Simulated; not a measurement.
**2H-CrSTe monolayer in a perpendicular field**

Aim: how the 2H-CrSTe monolayer screens a field along its normal, and what the field does to its bands. A positive field points along +c.

Program: an electronic-structure code. Level of theory: plane-wave DFT, PBE-D3(BJ), built-in PAW. Results are calculated unless marked as measured.

**1. Set-up**

The cell holds 3 atoms: 1 Te, 1 Cr and 1 S. Its edges and angles: a = 3.365 Å, b = 3.365 Å, c = 37.174 Å, α = 90.0°, β = 90.0°, γ = 120.0°. Vacuum lies along c.

**2. Relaxation**

The starting cell is a guess, so the in-plane lattice and the atoms are relaxed first, with the slab cut off from its images along the normal.

Input file input.yaml:

```yaml
crystal:
  lattice:
    - [3.365, 0.0, 0.0]
    - [-1.6825, 2.9141754837, 0.0]
    - [0.0, 0.0, 37.1736110956]
  atoms:
    - { symbol: Te, position: [0.3333333333, 0.6666666667, 0.4586586962] }
    - { symbol: Cr, position: [0.0, 0.0, 0.507180115] }
    - { symbol: S, position: [0.3333333333, 0.6666666667, 0.5413413038] }
  periodic: [true, true, false]
kpoints:
  mp_grid: { grid: [12, 12, 1] }
hamiltonian:
  xc: pbe
  dispersion: d3bj
scf:
  occupations: { method: fermi_dirac, width: 0.05 }
  convergence: { dr2_threshold: 1.0e-09 }
relax:
  f_tol: 0.004
  max_steps: 90
  cell: {}
output:
  write_potential: true
  write_density: true
  volumetric_format: npy
```

The run is started by

```console
$ dft run input.yaml --threads 2 --pin off --max-ram 3072MiB --backend cpu --events-out ev --progress --plain --runs-dir out
```

Numbers of over 12 decimals in the logs are rounded to 6 here.

The program printed:

```text
Warning: relax.cell: scf.convergence.dr2_threshold = 1e-9 eV is looser than the 1.7552142292e-10 eV advised for a relaxation that steers and ends on the stress (1e-10 eV for each atom of the cell: 3, times the square of relax.cell.stress_2d_tol = 0.05 N/m over 13.1 Å (the atoms' height at the walk's start and 5 Å past either face), 3.824e-2 GPa, over a crystal's default 0.05). What an SCF threshold leaves in a stress goes as its square root, and in the free energy as the threshold itself, and one threshold admits the most on a small cell: [figures from the program's tests cut] Set scf.convergence.dr2_threshold to 1.7552142292e-10 eV or tighter. [rest of the remark cut]
Engine: dft, aarch64-unknown-linux-gnu
Pseudopotentials: kind: paw
Pseudopotential: Te, paw, valence charge 16, recommended cutoff 420 eV (normal), Te.paw
Pseudopotential: Cr, paw, valence charge 14, recommended cutoff 420 eV (normal), Cr.paw
Pseudopotential: S, paw, valence charge 6, recommended cutoff 420 eV (normal), S.paw
Functional definition: PBE
  parameter kappa = 0.804
  parameter beta = 0.066725
  exchange = pbe_x(kappa = kappa, mu = beta*pi^2/3)
  correlation = pbe_c(beta = beta)
Crystal: 3 atoms, lattice volume = 364.532 Å³
Basis set: ecut = 420 eV, 7193 PW (Γ), exchange–correlation on 48×48×500 points (8 copies of the dense FFT grid, shifted against one another)
Bands: 22, of which v1, the nominal top of the filled ones, is band 18 counted from 1 (17 counted from 0)
Symmetry: 6 space group operations
Space group: P3m1 (ITA 156), of the structure as read, at distance tolerance 7.1e-5 Å
k-points: 19 of 144 (time reversal used)
Non-local potential: Te, projectors of the file, l = 0: 2, l = 1: 2, l = 2: 2, l = 3: 2
Non-local potential: Cr, projectors of the file, l = 0: 3, l = 1: 2, l = 2: 3, l = 3: 1
Non-local potential: S, projectors of the file, l = 0: 2, l = 1: 2, l = 2: 2
PAW form: soft (Blöchl's): semilocal exchange-correlation on the pseudo side does not see the compensation charge
PAW one-centre angular grid: Te, 590 points (default); XC on 64 Gauss nodes
PAW one-centre angular grid: Cr, 590 points (default); XC on 64 Gauss nodes
PAW one-centre angular grid: S, 110 points (default); XC on 64 Gauss nodes
Initial density: superposition of atomic densities (neutral atoms: chi_scale 0, normalization atom), corrected by the library's trained network
Initial wavefunctions: pseudopotential atomic-orbital guess
Functional: x = pbe(κ = 0.804, μ = 0.219515), c = pbe(β = 0.066725)
SCF iter   1: F=—  HF=-11261.497082 eV  |F-HF|=—  |Δ(HF+E_count)|=         —  Δρ=2.12e-3  dr2=4.78e-2  ethr=1.77e-3  ⟨swp⟩=16.9  Hψ=3687  notcnv=0
preconditioner: auto → LDOS  [metal: Δε(μ)=0.072 eV  Ē_g=6.416 eV  σ=0.050 eV  W_gap=0.33  n_scr=20 (ndim 8)  ℏωp=8.3 eV  f_vac=0.805  D(μ)=1.80/eV (n_scr^D=10)  β→1.0]
SCF iter   2: F=—  HF=-11261.534555 eV  |F-HF|=—  |Δ(HF+E_count)|=   3.75e-2  Δρ=5.83e-3  dr2=5.39e-1  ethr=1.33e-4  ⟨swp⟩=4.3  Hψ=1093  notcnv=0
SCF iter   3: F=—  HF=-11261.500845 eV  |F-HF|=—  |Δ(HF+E_count)|=   3.37e-2  Δρ=2.08e-3  dr2=3.95e-2  ethr=1.33e-4  ⟨swp⟩=3.6  Hψ=770  notcnv=0
SCF iter   4: F=—  HF=-11261.497635 eV  |F-HF|=—  |Δ(HF+E_count)|=   3.21e-3  Δρ=2.46e-4  dr2=8.78e-4  ethr=1.10e-4  ⟨swp⟩=2.0  Hψ=618  notcnv=0
SCF iter   5: F=—  HF=-11261.497874 eV  |F-HF|=—  |Δ(HF+E_count)|=   2.38e-4  Δρ=1.45e-4  dr2=1.73e-4  ethr=2.44e-6  ⟨swp⟩=3.6  Hψ=881  notcnv=0
SCF iter   6: F=—  HF=-11261.497830 eV  |F-HF|=—  |Δ(HF+E_count)|=   4.41e-5  Δρ=6.62e-5  dr2=2.79e-5  ethr=4.80e-7  ⟨swp⟩=3.1  Hψ=734  notcnv=0
SCF iter   7: F=—  HF=-11261.497796 eV  |F-HF|=—  |Δ(HF+E_count)|=   3.38e-5  Δρ=2.19e-5  dr2=2.27e-6  ethr=7.74e-8  ⟨swp⟩=3.3  Hψ=851  notcnv=0
SCF iter   8: F=—  HF=-11261.497719 eV  |F-HF|=—  |Δ(HF+E_count)|=   7.72e-5  Δρ=5.16e-6  dr2=1.18e-7  ethr=6.29e-9  ⟨swp⟩=3.4  Hψ=802  notcnv=0
SCF iter   9: F=—  HF=-11261.497719 eV  |F-HF|=—  |Δ(HF+E_count)|=   2.22e-7  Δρ=2.04e-6  dr2=1.88e-8  ethr=3.28e-10  ⟨swp⟩=3.1  Hψ=867  notcnv=0
SCF iter  10: F=—  HF=-11261.497719 eV  |F-HF|=—  |Δ(HF+E_count)|=   1.68e-8  Δρ=7.08e-7  dr2=2.94e-9  ethr=5.23e-11  ⟨swp⟩=2.9  Hψ=812  notcnv=0
SCF iter  11: F=-11261.497719 eV  HF=-11261.497719 eV  |F-HF|=4.67e-9  |Δ(HF+E_count)|=   1.47e-8  Δρ=1.99e-7  dr2=2.05e-10  ethr=2.78e-12  ⟨swp⟩=12.4  Hψ=3226  notcnv=0
SCF 1 converged in 11 iterations: F = -11261.497719 eV  dr2 = 2.05e-10
  greatest PAW one-centre occupation: 1.000 electrons in one spin orbital (limit 2), on the Cr atom at site 1 (counted from 0), in its partial waves of l = 0
relax step   1: F+E_penalty+E_count = -11261.49771902 eV  Δ(F+E_penalty+E_count) = +0.000e0 eV  max|allowed force component| = 3.756e-1 eV/Å  Δτ_max = 0.0000 Å  P = -3.497 N/m  Ω = 364.532 Å³  fix = [c, alpha, beta]  reactions: c -0.000 N/m  (11 SCF iters, accepted)
Crystal: 3 atoms, lattice volume = 342.030 Å³
Basis set: ecut = 420 eV, 6809 PW (Γ), exchange–correlation on 48×48×500 points (8 copies of the dense FFT grid, shifted against one another)
Initial density: handed on by an earlier stage of this run
Initial wavefunctions: those handed on with the density
iter 1 solved again at ethr=2.62e-4 eV; its pass at ethr=3.10e-3 eV (dr2=9.43e-2 eV) is discarded
SCF iter   1: F=—  HF=-11261.613121 eV  |F-HF|=—  |Δ(HF+E_count)|=         —  Δρ=4.52e-3  dr2=9.53e-2  ethr=2.62e-4  ⟨swp⟩=2.8  Hψ=3762  notcnv=0
preconditioner: auto → LDOS  [insulator: Δε(μ)=0.321 eV  Ē_g=6.647 eV  σ=0.050 eV  W_gap=0.92  n_scr=22 (ndim 8)  ℏωp=8.5 eV  f_vac=0.801  D(μ)=0.09/eV (n_scr^D=2)  ε∞_Penn≈2.6  β→1.0]
SCF iter   2: F=—  HF=-11261.657968 eV  |F-HF|=—  |Δ(HF+E_count)|=   4.48e-2  Δρ=1.12e-2  dr2=5.49e-1  ethr=2.62e-4  ⟨swp⟩=3.4  Hψ=904  notcnv=0  recentre
SCF iter   3: F=—  HF=-11261.605089 eV  |F-HF|=—  |Δ(HF+E_count)|=   5.29e-2  Δρ=3.27e-3  dr2=5.40e-2  ethr=2.62e-4  ⟨swp⟩=3.6  Hψ=1162  notcnv=0
SCF iter   4: F=—  HF=-11261.600800 eV  |F-HF|=—  |Δ(HF+E_count)|=   4.29e-3  Δρ=5.06e-4  dr2=2.08e-3  ethr=1.50e-4  ⟨swp⟩=2.2  Hψ=609  notcnv=0
SCF iter   5: F=—  HF=-11261.600794 eV  |F-HF|=—  |Δ(HF+E_count)|=   5.95e-6  Δρ=2.42e-4  dr2=2.27e-4  ethr=5.78e-6  ⟨swp⟩=3.3  Hψ=834  notcnv=0
SCF iter   6: F=—  HF=-11261.600826 eV  |F-HF|=—  |Δ(HF+E_count)|=   3.19e-5  Δρ=6.78e-5  dr2=1.43e-5  ethr=6.30e-7  ⟨swp⟩=2.7  Hψ=712  notcnv=0
SCF iter   7: F=—  HF=-11261.600799 eV  |F-HF|=—  |Δ(HF+E_count)|=   2.71e-5  Δρ=1.29e-5  dr2=3.73e-7  ethr=3.96e-8  ⟨swp⟩=3.5  Hψ=954  notcnv=0
SCF iter   8: F=—  HF=-11261.600718 eV  |F-HF|=—  |Δ(HF+E_count)|=   8.07e-5  Δρ=8.60e-6  dr2=3.36e-7  ethr=1.04e-9  ⟨swp⟩=3.5  Hψ=947  notcnv=0
[...]
preconditioner: auto → Resta (q_TF=auto, 1.881 Å⁻¹)  ε∞=2.6  [insulator: Δε(μ)=0.408 eV  Ē_g=6.699 eV  σ=0.050 eV  W_gap=0.97  n_scr=22 (ndim 8)  ℏωp=8.6 eV  f_vac=0.802  D(μ)=0.05/eV (n_scr^D=0)  ε∞_Penn≈2.6  vacuum switching on, ρ_ref=3.3e-3 e/Å³]
SCF iter   2: F=—  HF=-11261.601952 eV  |F-HF|=—  |Δ(HF+E_count)|=   5.06e-4  Δρ=1.07e-3  dr2=5.24e-3  ethr=1.11e-5  ⟨swp⟩=2.1  Hψ=567  notcnv=0
SCF iter   3: F=—  HF=-11261.602303 eV  |F-HF|=—  |Δ(HF+E_count)|=   3.50e-4  Δρ=1.35e-3  dr2=1.04e-2  ethr=1.11e-5  ⟨swp⟩=2.8  Hψ=773  notcnv=0
SCF iter   4: F=—  HF=-11261.601558 eV  |F-HF|=—  |Δ(HF+E_count)|=   7.45e-4  Δρ=1.44e-4  dr2=8.76e-5  ethr=1.11e-5  ⟨swp⟩=2.4  Hψ=561  notcnv=0
SCF iter   5: F=—  HF=-11261.601560 eV  |F-HF|=—  |Δ(HF+E_count)|=   2.63e-6  Δρ=9.77e-5  dr2=4.25e-5  ethr=2.43e-7  ⟨swp⟩=3.6  Hψ=858  notcnv=0
SCF iter   6: F=—  HF=-11261.601541 eV  |F-HF|=—  |Δ(HF+E_count)|=   1.92e-5  Δρ=4.87e-5  dr2=9.46e-6  ethr=1.18e-7  ⟨swp⟩=2.7  Hψ=751  notcnv=0
SCF iter   7: F=—  HF=-11261.601542 eV  |F-HF|=—  |Δ(HF+E_count)|=   8.41e-7  Δρ=1.75e-5  dr2=1.29e-6  ethr=2.63e-8  ⟨swp⟩=2.2  Hψ=598  notcnv=0
SCF iter   8: F=—  HF=-11261.601456 eV  |F-HF|=—  |Δ(HF+E_count)|=   8.55e-5  Δρ=4.22e-6  dr2=5.13e-8  ethr=3.59e-9  ⟨swp⟩=3.3  Hψ=976  notcnv=0
SCF iter   9: F=—  HF=-11261.601456 eV  |F-HF|=—  |Δ(HF+E_count)|=   1.64e-9  Δρ=1.20e-6  dr2=5.40e-9  ethr=1.42e-10  ⟨swp⟩=3.6  Hψ=974  notcnv=0
SCF iter  10: F=—  HF=-11261.601456 eV  |F-HF|=—  |Δ(HF+E_count)|=   1.38e-9  Δρ=5.50e-7  dr2=1.34e-9  ethr=2.78e-12  ⟨swp⟩=12.8  Hψ=3453  notcnv=0
SCF iter  11: F=-11261.601456 eV  HF=-11261.601456 eV  |F-HF|=2.29e-10  |Δ(HF+E_count)|=  7.64e-10  Δρ=6.89e-8  dr2=1.68e-11  ethr=2.78e-12  ⟨swp⟩=10.4  Hψ=2562  notcnv=0
SCF 3 converged in 11 iterations: F = -11261.601456 eV  dr2 = 1.68e-11
relax step   3: F+E_penalty+E_count = -11261.60145638 eV  Δ(F+E_penalty+E_count) = -7.385e-4 eV  max|allowed force component| = 3.296e-1 eV/Å  Δτ_max = 0.0141 Å  P = +0.488 N/m  Ω = 335.661 Å³  energy of the carried Pulay correction = +9.387e-4 eV  fix = [c, alpha, beta]  reactions: c +0.000 N/m  (11 SCF iters, accepted)
[...]
relax step   4: F+E_penalty+E_count = -11261.60526495 eV  Δ(F+E_penalty+E_count) = -3.809e-3 eV  max|allowed force component| = 3.331e-2 eV/Å  Δτ_max = 0.0124 Å  P = -0.067 N/m  Ω = 337.253 Å³  energy of the carried Pulay correction = +8.849e-4 eV  fix = [c, alpha, beta]  reactions: c -0.000 N/m  (9 SCF iters, accepted)
[...]
relax step   5: F+E_penalty+E_count = -11261.60521946 eV  Δ(F+E_penalty+E_count) = +4.549e-5 eV  max|allowed force component| = 5.133e-2 eV/Å  Δτ_max = 0.0040 Å  P = +0.054 N/m  Ω = 337.087 Å³  energy of the carried Pulay correction = +8.905e-4 eV  fix = [c, alpha, beta]  (7 SCF iters, rejected (line search))
[...]
relax step   6: F+E_penalty+E_count = -11261.60531626 eV  Δ(F+E_penalty+E_count) = -5.130e-5 eV  max|allowed force component| = 2.691e-4 eV/Å  Δτ_max = 0.0014 Å  P = +0.001 N/m  Ω = 337.080 Å³  energy of the carried Pulay correction = +8.907e-4 eV  fix = [c, alpha, beta]  reactions: c +0.000 N/m  (7 SCF iters, accepted)
Initial wavefunctions: pseudopotential atomic-orbital guess (no wavefunctions were taken with the density)
iter 1 solved again at ethr=2.99e-7 eV; its pass at ethr=3.10e-3 eV (dr2=1.08e-4 eV) is discarded
SCF iter   1: F=—  HF=-11261.604556 eV  |F-HF|=—  |Δ(HF+E_count)|=         —  Δρ=2.88e-5  dr2=3.45e-7  ethr=2.99e-7  ⟨swp⟩=6.1  Hψ=5439  notcnv=0
preconditioner: auto → LDOS  [insulator: Δε(μ)=0.356 eV  Ē_g=6.659 eV  σ=0.050 eV  W_gap=0.94  n_scr=22 (ndim 8)  ℏωp=8.6 eV  f_vac=0.802  D(μ)=0.08/eV (n_scr^D=2)  ε∞_Penn≈2.7  β→1.0]
SCF iter   2: F=—  HF=-11261.604466 eV  |F-HF|=—  |Δ(HF+E_count)|=   8.96e-5  Δρ=3.84e-5  dr2=6.09e-6  ethr=9.58e-10  ⟨swp⟩=4.2  Hψ=1117  notcnv=0
SCF iter   3: F=—  HF=-11261.604466 eV  |F-HF|=—  |Δ(HF+E_count)|=   5.44e-7  Δρ=3.85e-5  dr2=7.81e-6  ethr=9.58e-10  ⟨swp⟩=3.5  Hψ=904  notcnv=0
SCF iter   4: F=—  HF=-11261.604466 eV  |F-HF|=—  |Δ(HF+E_count)|=   1.48e-7  Δρ=7.09e-6  dr2=2.31e-7  ethr=9.58e-10  ⟨swp⟩=3.8  Hψ=1027  notcnv=0
SCF iter   5: F=—  HF=-11261.604466 eV  |F-HF|=—  |Δ(HF+E_count)|=   3.64e-8  Δρ=9.39e-7  dr2=9.12e-9  ethr=6.42e-10  ⟨swp⟩=2.5  Hψ=551  notcnv=0
SCF iter   6: F=-11261.604466 eV  HF=-11261.604466 eV  |F-HF|=1.04e-8  |Δ(HF+E_count)|=   1.15e-8  Δρ=3.14e-7  dr2=4.24e-10  ethr=2.78e-12  ⟨swp⟩=14.6  Hψ=4397  notcnv=0
SCF 7 converged in 6 iterations: F = -11261.604466 eV  dr2 = 4.24e-10
relax step   7: F+E_penalty+E_count = -11261.60446564 eV  Δ(F+E_penalty+E_count) = +8.506e-4 eV  max|allowed force component| = 2.369e-4 eV/Å  Δτ_max = 0.0000 Å  P = +0.002 N/m  Ω = 337.080 Å³  fix = [c, alpha, beta]  reactions: c +0.000 N/m  stress off target by 1.88e-3 N/m on what of the cell is left free  SCF on the basis re-selected at this cell (its energy is not comparable with the rows above)  (6 SCF iters)
basis re-selected at this cell: Δ(F+E_penalty+E_count) = +8.506e-4 eV, ΔP = +0.001 N/m vs the last step (what re-selecting the basis moved, of the pressure what is left beyond the Pulay correction that the steps carried, after the strain that the cell walked since its last selection, with what the two solves' SCF thresholds leave and, on support functions, any second-order correction that the steps lacked; it is no m [...]
SCF converged after 6 iterations
Free energy (F): -11261.604466 eV
Harris-Foulkes:  -11261.604466 eV  (|F-HF|=1.04e-8)
Internal energy: -11261.603400 eV  (E = F + TS)
E sigma→0 (E₀):  -11261.603933 eV
Entropy (-TS):   -0.001066 eV (-0.355 meV/atom)
Fermi energy:    -4.776377 eV
--- Per-component energies (eV) ---
  E_band       = -1043.029075
  E_kinetic    = 633.140838
  E_local      = -103582.012248  (includes V_loc(G=0)·N_el)
  E_nonlocal   = -202.387479
  E_hartree    = 51552.197291
  E_xc         = -361.980771
  E_vxc        = -370.994048  (∫ρ·V_xc dr)
  E_paw        = -6458.200333  (= ΣΔE_a)
  E_vpaw       = -625.168640  (= ΣTr[D̂ρ^β])
  E_aug_tail   = 0.000179  (compensation charges beyond the density's cutoff)
  E_ewald      = 47158.586839
  E_disp       = -0.947717  (pairwise vdW)
  E_smearing   = -0.001066  (= −TS)
  E_closure    = -0.000000  (closes the sum)
  Σ components = -11261.604466   (vs F -11261.604466, Δ=0.00e0)
--- Forces (eV/Å), atoms counted from 1 ---
  atom   1  Te     0.00000000    -0.00000000    -0.00000408
  atom   2  Cr     0.00000000     0.00000000    -0.00023585
  atom   3  S      0.00000000    -0.00000000     0.00023544
  max |Σ_I F_I| component: 4.49e-6 eV/Å
--- 2D stress c σ (N/m, compression-positive) ---
        0.001879       0.000000       0.000000
        0.000000       0.001879       0.000000
        0.000000       0.000000       0.000000
  P = ½ c Tr σ = 0.0019 N/m
--- Band table (eV; the first three rows and the last of 19) ---
  k-point 0: bands = [... 14 lower, -7.3140, -5.8534, -5.8534, -4.9609, -2.6586, -2.6586, -1.5270, -1.2554]
  k-point 1: bands = [... 14 lower, -7.2974, -5.9935, -5.9142, -4.9846, -2.8833, -2.6868, -2.0634, -1.4751]
  k-point 2: bands = [... 14 lower, -7.2820, -6.4852, -6.0258, -5.1467, -3.4459, -3.1343, -2.8804, -1.8459]
  k-point 18: bands = [... 14 lower, -8.6407, -8.4649, -6.7203, -5.4098, -4.6054, -3.7600, -3.4160, -2.0360]
  the weakly bound empty levels are not read free of the cell's end (no_gap_told)
--- Relaxed structure (6 steps of the walk, 5 accepted, 1 SCFs on fresh bases) ---
  F+E_penalty+E_count = -11261.60446564 eV   max|allowed force component| = 2.369e-4 eV/Å   (the final SCF, on the basis selected at the relaxed cell)
  cell:  # Å, volume = 337.0804 Å³
    - [3.235818, 0, 0]
    - [-1.617909, 2.802300, 0]
    - [0, 0, 37.1736110956]
  atoms:
    - { symbol: Te, position: [0.333333, 0.666667, 0.457525] }
    - { symbol: Cr, position: [-5.472558888069401e-19, -3.700743415524894e-17, 0.506511] }
    - { symbol: S, position: [0.333333, 0.666667, 0.543144] }
```

It took 1.7 min on 2 threads of Arm Neoverse N1, shared host; peak memory 0.58 GiB; 3.3 min of CPU time.

This run has no spin polarisation, although Cr can carry a moment.

Relaxation path:

| step | energy less that of the first step (eV) | largest force component (eV/Å) | volume (Å³) |
| --- | --- | --- | --- |
| 1 | 0.0000 | 0.3756 | 364.53 |
| 2 | -0.1030 | 0.1150 | 342.03 |
| 3 | -0.1037 | 0.3296 | 335.66 |
| 4 | -0.1075 | 0.0333 | 337.25 |
| 5 | -0.1075 | 0.0513 | 337.09 |
| 6 | -0.1076 | 0.0003 | 337.08 |
| 7* | -0.1067 | 0.0002 | 337.08 |

Relaxation steps marked * repeat the geometry before them on a plane-wave basis chosen anew for their cell, so energy and pressure can jump there. Relaxation step 5 was tried and not accepted.

The run keeps the 6 symmetry operations that it works with, so distortions that break them were not tested.

| cell as run | before | after | change |
| --- | --- | --- | --- |
| a (Å) | 3.365 | 3.236 | -3.8 % |
| b (Å) | 3.365 | 3.236 | -3.8 % |

The atoms that moved most (Å, along periodic axes as changes of fractional coordinates times the final cell, across vacuum about the mean position):

| atom | dx | dy | dz | length |
| --- | --- | --- | --- | --- |
| S3 | 0.000 | 0.000 | 0.067 | 0.067 |
| Te1 | 0.000 | 0.000 | -0.042 | 0.042 |
| Cr2 | 0.000 | 0.000 | -0.025 | 0.025 |

The relaxed structure:

```
Te Cr S
1.0
     3.23582    0.00000    0.00000
    -1.61791    2.80230    0.00000
     0.00000    0.00000   37.17361
Te Cr S
1 1 1
Direct
  0.33333 0.66667 0.45752
  0.00000 0.00000 0.50651
  0.33333 0.66667 0.54314
```

This step gave:

* energy at zero smearing: -11261.6039 eV

The lattice constant a goes from 3.365 to 3.236 Å.

[end of part 1 of 2]

[Logs are printed without paths, hosts, clocks, repeated set-up lines and the standing remarks that a program may print on its own settings, such as how far it seeks lower states.]

[Hosts, paths, dates, database ids (printed as entryN), source tags and the programs' standing remarks are cut or masked in the printed files.]

[Maps of the electrostatic potential energy from the program leave out the sawtooth potential of an applied field or a dipole correction, so their vacuum need not be flat; planar profiles and work functions include it.]
